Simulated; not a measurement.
# The 3-layer 1T-ZrS2 (AA) between two gates, part 2 of 3

Aim: screening and gap of the neutral 3-layer 1T-ZrS2 (AA) between oppositely charged gates.

Plane-wave DFT, PBE-D3(BJ), built-in PAW (set soft_1); PAW set soft_1 (the session's first sound run).

So far. Step 2 (Relaxing the slab): The lattice constant a goes from 3.680 to 3.640 Å.

## (3) Gated layer, displacement field 0

The slab is cut off from its images along the normal. Two sheets of opposite charge stand for the gates, so the stack stays neutral in a displacement field; barriers ahead of the sheets keep electrons from leaking to them. The uncharged case sets the zero.

The cell differs from the one that the last finished run ended in (c 61.952 → 59.884 Å).

input.yaml

```yaml
crystal:
  lattice:
    - [3.639589531, 0.0, 0.0]
    - [-1.8197947655, 3.1519769932, 0.0]
    - [0.0, 0.0, 59.8839785319]
  atoms:
    - { symbol: S, position: [0.6666666667, 0.3333333333, 0.3799012784] }
    - { symbol: Zr, position: [0.0, 0.0, 0.4043238278] }
    - { symbol: S, position: [0.3333333333, 0.6666666667, 0.4286954066] }
    - { symbol: S, position: [0.6666666667, 0.3333333333, 0.4756405073] }
    - { symbol: Zr, position: [0.0, 0.0, 0.5] }
    - { symbol: S, position: [0.3333333333, 0.6666666667, 0.5243594927] }
    - { symbol: S, position: [0.6666666667, 0.3333333333, 0.5713045934] }
    - { symbol: Zr, position: [0.0, 0.0, 0.5956761722] }
    - { symbol: S, position: [0.3333333333, 0.6666666667, 0.6200987216] }
  periodic: [true, true, false]
  symmetry: { detect: true }
kpoints:
  mp_grid: { grid: [24, 24, 1] }
  band_path:
    path: [[0, 0, 0], [0.5, 0, 0], [0.33333333, 0.33333333, 0], [0, 0, 0]]
    npoints: 16
hamiltonian:
  xc: pbe
  dispersion: d3bj
  pseudopotentials: { kind: paw, paw: { folder: soft_1 } }
scf:
  occupations: { method: fermi_dirac, width: 0.02585 }
  convergence: { dr2_threshold: 1.0e-10 }
output:
  forces: true
  eigenvalues: true
  dos: { projected: true, e_range: [-3, 3], de: 0.01 }
  write_potential: true
  write_density: true
  volumetric_format: npy
  elf: true
external_charges:
  - { charge: 0, barrier: 10, axis: 3, height: 40.634, sigma: 0.25 }
  - { charge: 0, barrier: 10, axis: 3, height: 19.25, sigma: 0.25 }
```

On the command line:

```sh
$ dft run input.yaml --threads 4 --pin off --max-ram 8192MiB --backend cpu --events-out ev --progress --plain --runs-dir out
```

Numbers of over 12 decimals in the logs are rounded to 6 here.

The log of the run:

```text
[...]
Crystal: 9 atoms, lattice volume = 686.983 Å³
Basis set: ecut = 420 eV, 13245 PW (Γ), exchange–correlation on 50×50×810 points (8 copies of the dense FFT grid, shifted against one another)
Bands: 45, of which v1, the nominal top of the filled ones, is band 36 counted from 1 (35 counted from 0)
Symmetry: 12 space group operations
[...]
k-points: 61 of 576
[...]
SCF iter   1: F=—  HF=-17983.114518 eV  |F-HF|=—  |Δ(HF+E_count)|=         —  Δρ=2.73e-2  dr2=8.03e0  ethr=3.10e-3  ⟨swp⟩=16.1  Hψ=22224  notcnv=0
[...]
SCF iter  13: F=-17980.765179 eV  HF=-17980.765179 eV  |F-HF|=3.27e-11  |Δ(HF+E_count)|=  4.37e-11  Δρ=3.23e-8  dr2=1.14e-11  ethr=1.00e-12  ⟨swp⟩=27.8  Hψ=27804  notcnv=0
SCF 1 converged in 13 iterations: F = -17980.765179 eV  dr2 = 1.14e-11
[...]
NSCF: frozen V_eff on 49 k-points
[...]
SCF converged after 13 iterations
Free energy (F): -17980.765179 eV
[...]
Internal energy: -17980.765179 eV  (E = F + TS)
E sigma→0 (E₀):  -17980.765179 eV
Fermi energy:    -5.862136 eV
[...]
--- Forces (eV/Å), atoms and charges each counted from 1 ---
  atom   1  S      0.00000000     0.00000000     0.00325661
  atom   2  Zr    -0.00000000    -0.00000000     0.00060282
  atom   3  S     -0.00000000    -0.00000000    -0.00110027
  atom   4  S      0.00000000     0.00000000     0.00117265
  atom   5  Zr     0.00000000     0.00000000     0.00000000
  atom   6  S     -0.00000000    -0.00000000    -0.00117265
  atom   7  S      0.00000000     0.00000000     0.00110027
  atom   8  Zr     0.00000000     0.00000000    -0.00060282
  atom   9  S      0.00000000    -0.00000000    -0.00325661
  external charge   1     0.00000000     0.00000000     0.00383809
  external charge   2     0.00000000     0.00000000    -0.00383841
  max |Σ_I F_I| component, the external charges' with the atoms': 3.19e-7 eV/Å
--- Band table (eV; the first three rows and the last of 61) ---
  k-point 0: bands = [... 32 lower, -6.4115, -6.4115, -6.3573, -6.3573, -4.7327, -4.7327, -4.7063, -4.7063, ... 5 higher]
  k-point 1: bands = [... 32 lower, -6.4917, -6.4698, -6.4130, -6.4118, -4.7071, -4.6775, -4.6651, -4.6617, ... 5 higher]
  k-point 2: bands = [... 32 lower, -6.7184, -6.6165, -6.5513, -6.3914, -4.6737, -4.6399, -4.6211, -4.4846, ... 5 higher]
  k-point 60: bands = [... 32 lower, -8.1313, -8.1313, -7.9928, -7.7631, -3.9891, -3.9326, -3.8961, -3.3774, ... 5 higher]
```

The job ended after 95 s (4 threads of Arm Neoverse V2, shared host; peak memory 2.2 GiB).

This step gave:

```
gap on the k-mesh                                                                   : 0.9734 eV
gap along the path                                                                  : 0.9734 eV
smallest direct gap along the path                                                  : 1.625 eV
gap, the smaller of path and mesh                                                   : 0.9734 eV
potential beyond the upper barrier and gate, less the barrier, from the Fermi level : 5.862 eV
```

Running mean over a fixed 2.5 Å (it still follows the layers) of the planar mean; beyond a gate it holds the 10 eV model barrier. Electron's electrostatic potential energy less the Fermi level against z:

z (Å), electron's electrostatic potential energy less the Fermi level (eV) and a bar from the least value:
```
      5.0       15.9 ##############################
      7.5       15.9 ##############################
     10.0       15.9 ##############################
     12.5       15.9 ##############################
     15.0       15.9 ##############################
     17.5       15.8 ##############################
     20.0        7.8 ####################
     22.5       -2.2 ########
     25.0       -8.1 #
     27.5        0.7 ###########
     30.0       -8.5 
     32.5        0.9 ############
     35.0       -8.4 
     37.5       -1.6 #########
     40.0        8.3 #####################
     42.5       15.8 ##############################
     45.0       15.9 ##############################
     47.5       15.9 ##############################
     50.0       15.9 ##############################
     52.5       15.9 ##############################
     55.0       15.9 ##############################
```

The density of states has structure finer than the step of the table below, so its rows give means over 0.1 eV, whole bins alone (the curve runs from -3 to 1.93 eV). Peaks (eV: height): -2.95: 22.4, -2.89: 20.1, -2.86: 23.4, -2.65: 17.8, -2.58: 18.2, -2.46: 15.6, -1.72: 12.8.

The density of states by energy, zero at the Fermi level of the run, which the smearing sets inside the gap; means over each step:

energy (eV), density of states (states/eV a cell) and a bar:
```
     -2.9       18.1 ##############################
     -2.8       10.8 ##################
     -2.7       12.7 #####################
     -2.6       14.4 ########################
     -2.5       12.9 #####################
     -2.4        8.1 #############
     -2.3        8.1 #############
     -2.2        5.3 #########
     -2.1        6.1 ##########
     -2.0        5.7 #########
     -1.9        8.8 ###############
     -1.8        8.8 ###############
     -1.7       11.8 ####################
     -1.6        9.6 ################
     -1.5        9.1 ###############
     -1.4        8.9 ###############
     -1.3        8.3 ##############
     -1.2        7.4 ############
     -1.1        4.9 ########
     -1.0        4.5 #######
     -0.9        5.1 ########
     -0.8        2.3 ####
     -0.7        2.1 ####
     -0.6        1.9 ###
     -0.5        1.9 ###
     -0.4        0.0 
     -0.3        0.0 
     -0.2        0.0 
     -0.1        0.0 
      0.0        0.0 
      0.1        0.0 
      0.2        0.0 
      0.3        0.0 
      0.4        0.0 
      0.5        0.7 #
      0.6        2.1 ####
      0.7        3.6 ######
      0.8        3.9 #######
      0.9        4.3 #######
      1.0        4.6 ########
      1.1        5.3 #########
      1.2        8.4 ##############
      1.3        7.6 #############
      1.4        7.2 ############
      1.5        6.0 ##########
      1.6        4.9 ########
      1.7        5.2 #########
      1.8        4.5 #######
```

Projected DOS per atom over height of the atomic layer and energy from the Fermi level. Layers: S Zr S S Zr S S Zr S from below.

Ten even steps from '0' (0.00 states/eV) to '9' (2.09 states/eV), each cell a mean:
```
050050050
060060060
181181181
181181181
050050050
040030040
000000000
000000000
000000000
000000000
000000000
101202101
303202303
404303404
515616515
716515617
717616717
414414414
313424313
636636636
748747847
989878989
```
Columns: height of the atomic layer (Å) from 22.8 to 37.1 (not evenly spaced); rows upwards: energy from the Fermi level (eV) from -2.98 to 1.92.

The electronic bands at the labelled points (eV, zero at the Fermi level of the run, which the smearing sets inside the gap):

```
  point  band 33  band 34  band 35  band 36  band 37  band 38  band 39  band 40
      Γ    -0.55    -0.55    -0.50    -0.50     1.13     1.13     1.16     1.16
halfway    -1.31    -1.27    -1.04    -0.77     0.91     0.94     0.97     2.30
      M    -1.62    -1.47    -1.36    -1.28     0.48     0.57     0.62     2.93
halfway    -2.19    -1.94    -1.76    -1.58     1.17     1.28     1.38     2.82
      K    -2.27    -2.27    -2.13    -1.90     1.87     1.93     1.97     2.48
halfway    -2.06    -1.15    -1.07    -1.01     1.46     1.54     1.61     1.75
      Γ    -0.55    -0.55    -0.50    -0.50     1.13     1.13     1.16     1.16
```

Valence density in the ca plane at fractional y = 0.000, with atoms of Zr within 0.2 Å of it. It is the smooth field of the valence electrons, not physical close to the nuclei.

Ten steps, logarithmic in the rise over the least value, from '0' (0.0 e/Å³) to '9' (4.1 e/Å³), each cell a mean:
```
00000000000000000011247999852110001124899974
00000000000000000012336888643211011234688864
00000000000000000123344555444321112344455544
00000000000000000134444333444432123444433344
00000000000000000234554333445432123454433345
00000000000000000134444333445432123454433344
00000000000000000123444444444332112344444444
00000000000000000112335677543221112234577654
00000000000000000011237999742210001224799974
00000000000000000011248999852110001125899984
```
Columns run along c (16.0 Å, from fractional 0.26 to 0.53 of the cell), rows up along a (3.6 Å). Atoms in or near the plane, at fractional coordinates: Zr at (0.40, 0.00), Zr at (0.50, 0.00).

ELF in the ca plane at fractional y = 0.000, with atoms of Zr within 0.2 Å of it. It is the smooth field of the valence electrons, not physical close to the nuclei.

Ten even steps from '0' (0.00) to '9' (0.79), each cell a mean:
```
00000000000000000000017968820000000002886871
00000000000000000013314899512310001321589841
00000000000000001357752333247741014775233325
00000000000000013589996212589972027998521268
00000000000000014689998423799983038999742489
00000000000000013689997323699973027999632379
00000000000000002468874211368862016887311247
00000000000000000134532576324531003542367633
00000000000000000001116989721110000111798961
00000000000000000000018826930000000002962782
```
Columns run along c (16.0 Å, from fractional 0.26 to 0.53 of the cell), rows up along a (3.6 Å). Atoms in or near the plane, at fractional coordinates: Zr at (0.40, 0.00), Zr at (0.50, 0.00).

Electrostatic potential energy in the ca plane at fractional y = 0.000, with atoms of Zr within 0.2 Å of it. With pseudopotentials it is smooth inside the atoms' cores, unlike the true potential.

Ten even steps from '0' (-60 eV) to '9' (10 eV), each cell a mean:
```
99999999999888888888763000157888888876200026
99999999999888888888775211467888888876411257
99999999999888888888777655677888888877655567
99999999999888888887777777777788888777777777
99999999999888888887777777777788888777777777
99999999999888888887777777777788888777777777
99999999999888888888777666777888888877766677
99999999999888888888776433577888888877533467
99999999999888888888764000267888888876300036
99999999999888888888762000157888888875100026
```
Columns run along c (16.0 Å, from fractional 0.26 to 0.53 of the cell; values clipped at the 3rd and 97th percentile), rows up along a (3.6 Å). Atoms in or near the plane, at fractional coordinates: Zr at (0.40, 0.00), Zr at (0.50, 0.00).

The gap, the smaller of path and mesh, is 0.973 eV.

## (4) Gated layer, displacement field 0.905 V/nm

Edit input.yaml of step 3 so:

```diff
@@ -32,3 +32,2 @@
   eigenvalues: true
-  dos: { projected: true, e_range: [-3, 3], de: 0.01 }
   write_potential: true
@@ -36,5 +35,6 @@
   volumetric_format: npy
-  elf: true
 external_charges:
   - { charge: 0, barrier: 10, axis: 3, height: 40.634, sigma: 0.25 }
+  - { charge: -0.005736, axis: 3, height: 42.134, sigma: 0.5 }
   - { charge: 0, barrier: 10, axis: 3, height: 19.25, sigma: 0.25 }
+  - { charge: 0.005736, axis: 3, height: 17.75, sigma: 0.5 }
```

The log of the run:

```text
[...]
Crystal: 9 atoms, lattice volume = 686.983 Å³
Basis set: ecut = 420 eV, 13245 PW (Γ), exchange–correlation on 50×50×810 points (8 copies of the dense FFT grid, shifted against one another)
Bands: 45, of which v1, the nominal top of the filled ones, is band 36 counted from 1 (35 counted from 0)
Symmetry: 6 space group operations
k-points: 61 of 576 (time reversal used)
[...]
SCF iter   1: F=—  HF=-17983.112881 eV  |F-HF|=—  |Δ(HF+E_count)|=         —  Δρ=2.73e-2  dr2=8.03e0  ethr=3.10e-3  ⟨swp⟩=16.3  Hψ=22446  notcnv=0
[...]
SCF iter  17: F=-17980.762729 eV  HF=-17980.762729 eV  |F-HF|=5.82e-11  |Δ(HF+E_count)|=  1.42e-10  Δρ=3.01e-8  dr2=9.76e-12  ethr=1.00e-12  ⟨swp⟩=26.5  Hψ=28719  notcnv=0
SCF 1 converged in 17 iterations: F = -17980.762729 eV  dr2 = 9.76e-12
[...]
SCF converged after 17 iterations
Free energy (F): -17980.762729 eV
[...]
Internal energy: -17980.762729 eV  (E = F + TS)
E sigma→0 (E₀):  -17980.762729 eV
Fermi energy:    -5.868982 eV
[...]
--- Forces (eV/Å), atoms and charges each counted from 1 ---
  atom   1  S      0.00000000     0.00000000    -0.01479194
  atom   2  Zr    -0.00000000    -0.00000000     0.03360636
  atom   3  S     -0.00000000    -0.00000000    -0.01588386
  atom   4  S      0.00000000     0.00000000    -0.01376512
  atom   5  Zr    -0.00000000    -0.00000000     0.02942006
  atom   6  S     -0.00000000    -0.00000000    -0.01563383
  atom   7  S      0.00000000     0.00000000    -0.01418313
  atom   8  Zr     0.00000000     0.00000000     0.03253118
  atom   9  S     -0.00000000    -0.00000000    -0.02086102
  external charge   1     0.00000000     0.00000000     0.00362591
  external charge   2     0.00000000     0.00000000    -0.00025956
  external charge   3     0.00000000     0.00000000    -0.00406476
  external charge   4     0.00000000     0.00000000     0.00025940
  max |Σ_I F_I| component, the external charges' with the atoms': 3.05e-7 eV/Å
--- Band table (eV; the first three rows and the last of 61) ---
  k-point 0: bands = [... 32 lower, -6.4338, -6.4338, -6.3095, -6.3095, -4.7908, -4.7908, -4.7200, -4.7200, ... 5 higher]
  k-point 1: bands = [... 32 lower, -6.4908, -6.4632, -6.3987, -6.3657, -4.7627, -4.7214, -4.6909, -4.6504, ... 5 higher]
  k-point 2: bands = [... 32 lower, -6.7436, -6.6353, -6.5084, -6.3862, -4.7268, -4.6535, -4.5554, -4.5407, ... 5 higher]
  k-point 60: bands = [... 32 lower, -8.1161, -8.0941, -7.9964, -7.7489, -4.0298, -3.9471, -3.8418, -3.4047, ... 5 higher]
```

Elapsed: 1.8 min, on 4 threads; peak memory 1.9 GiB.

Numbers from this step:

* gap along the path: 0.8924 eV
* smallest direct gap along the path: 1.519 eV
* gap, the smaller of path and mesh: 0.8924 eV
* potential beyond the upper barrier and gate, less the barrier, from the Fermi level: 6.322 eV

Electronic bands along the path, in eV, zero at the Fermi level of the run, which the smearing sets inside the gap:

```
  point  band 33  band 34  band 35  band 36  band 37  band 38  band 39  band 40
      Γ    -0.56    -0.56    -0.44    -0.44     1.08     1.08     1.15     1.15
halfway    -1.28    -1.27    -1.03    -0.75     0.86     0.94     1.04     2.26
      M    -1.64    -1.47    -1.32    -1.27     0.45     0.56     0.67     2.86
halfway    -2.16    -1.95    -1.76    -1.56     1.15     1.28     1.42     2.77
      K    -2.25    -2.23    -2.13    -1.88     1.84     1.92     2.03     2.46
halfway    -1.99    -1.18    -1.07    -0.96     1.43     1.53     1.65     1.74
      Γ    -0.56    -0.56    -0.44    -0.44     1.08     1.08     1.15     1.15
```

The gap, the smaller of path and mesh, is 0.892 eV.

## (5) Gated layer, displacement field 1.81 V/nm

Edit input.yaml of step 4 so:

```diff
@@ -37,4 +37,4 @@
   - { charge: 0, barrier: 10, axis: 3, height: 40.634, sigma: 0.25 }
-  - { charge: -0.005736, axis: 3, height: 42.134, sigma: 0.5 }
+  - { charge: -0.011472, axis: 3, height: 42.134, sigma: 0.5 }
   - { charge: 0, barrier: 10, axis: 3, height: 19.25, sigma: 0.25 }
-  - { charge: 0.005736, axis: 3, height: 17.75, sigma: 0.5 }
+  - { charge: 0.011472, axis: 3, height: 17.75, sigma: 0.5 }
```

The log of the run:

```text
[...]
Crystal: 9 atoms, lattice volume = 686.983 Å³
Basis set: ecut = 420 eV, 13245 PW (Γ), exchange–correlation on 50×50×810 points (8 copies of the dense FFT grid, shifted against one another)
Bands: 45, of which v1, the nominal top of the filled ones, is band 36 counted from 1 (35 counted from 0)
Symmetry: 6 space group operations
k-points: 61 of 576 (time reversal used)
[...]
--- Band table (eV; the first three rows and the last of 61) ---
  k-point 0: bands = [... 32 lower, -6.4461, -6.4320, -6.2361, -6.2361, -4.8719, -4.8719, -4.7215, -4.7215, ... 5 higher]
  k-point 1: bands = [... 32 lower, -6.5033, -6.4309, -6.3499, -6.2931, -4.8434, -4.8023, -4.6926, -4.6520, ... 5 higher]
  k-point 2: bands = [... 32 lower, -6.7133, -6.6479, -6.4373, -6.3709, -4.8069, -4.6555, -4.6216, -4.4764, ... 5 higher]
  k-point 60: bands = [... 32 lower, -8.0697, -8.0250, -8.0043, -7.7114, -4.1048, -3.9513, -3.7657, -3.4595, ... 5 higher]
[key lines of the parts left out:]
SCF converged after 18 iterations
Free energy (F): -17980.755380 eV
Fermi energy:    -5.873885 eV
```

Run time: 1.8 min. Hardware: 4 threads; peak memory 1.9 GiB; 7.2 min of CPU time.

The gap, the smaller of path and mesh, is 0.750 eV.

## (6) Gated layer, displacement field 2.71 V/nm

Edit input.yaml of step 5 so:

```diff
@@ -37,4 +37,4 @@
   - { charge: 0, barrier: 10, axis: 3, height: 40.634, sigma: 0.25 }
-  - { charge: -0.011472, axis: 3, height: 42.134, sigma: 0.5 }
+  - { charge: -0.017208, axis: 3, height: 42.134, sigma: 0.5 }
   - { charge: 0, barrier: 10, axis: 3, height: 19.25, sigma: 0.25 }
-  - { charge: 0.011472, axis: 3, height: 17.75, sigma: 0.5 }
+  - { charge: 0.017208, axis: 3, height: 17.75, sigma: 0.5 }
```

The log of the run:

```text
[...]
Crystal: 9 atoms, lattice volume = 686.983 Å³
Basis set: ecut = 420 eV, 13245 PW (Γ), exchange–correlation on 50×50×810 points (8 copies of the dense FFT grid, shifted against one another)
Bands: 45, of which v1, the nominal top of the filled ones, is band 36 counted from 1 (35 counted from 0)
Symmetry: 6 space group operations
k-points: 61 of 576 (time reversal used)
[...]
--- Band table (eV; the first three rows and the last of 61) ---
  k-point 0: bands = [... 32 lower, -6.4514, -6.4131, -6.1595, -6.1595, -4.9542, -4.9542, -4.7233, -4.7233, ... 5 higher]
  k-point 1: bands = [... 32 lower, -6.5087, -6.4050, -6.2814, -6.2169, -4.9255, -4.8845, -4.6945, -4.6539, ... 5 higher]
  k-point 2: bands = [... 32 lower, -6.6537, -6.6429, -6.3618, -6.3464, -4.8889, -4.7039, -4.6575, -4.4742, ... 5 higher]
  k-point 60: bands = [... 32 lower, -8.0131, -8.0124, -7.9452, -7.6594, -4.1850, -3.9537, -3.6880, -3.5273, ... 5 higher]
[key lines of the parts left out:]
SCF converged after 17 iterations
Free energy (F): -17980.743137 eV
Fermi energy:    -5.875515 eV
```

The job ended after 1.8 min (4 threads; peak memory 1.9 GiB).

The gap, the smaller of path and mesh, is 0.597 eV.

[end of part 2 of 3]

[Logs are printed without paths, hosts, clocks, repeated set-up lines and the standing remarks that a program may print on its own settings, such as how far it seeks lower states.]

[Hosts, paths, dates, database ids (printed as entryN), source tags and the programs' standing remarks are cut or masked in the printed files.]

[Maps of the electrostatic potential energy from the program leave out the sawtooth potential of an applied field or a dipole correction, so their vacuum need not be flat; planar profiles and work functions include it.]
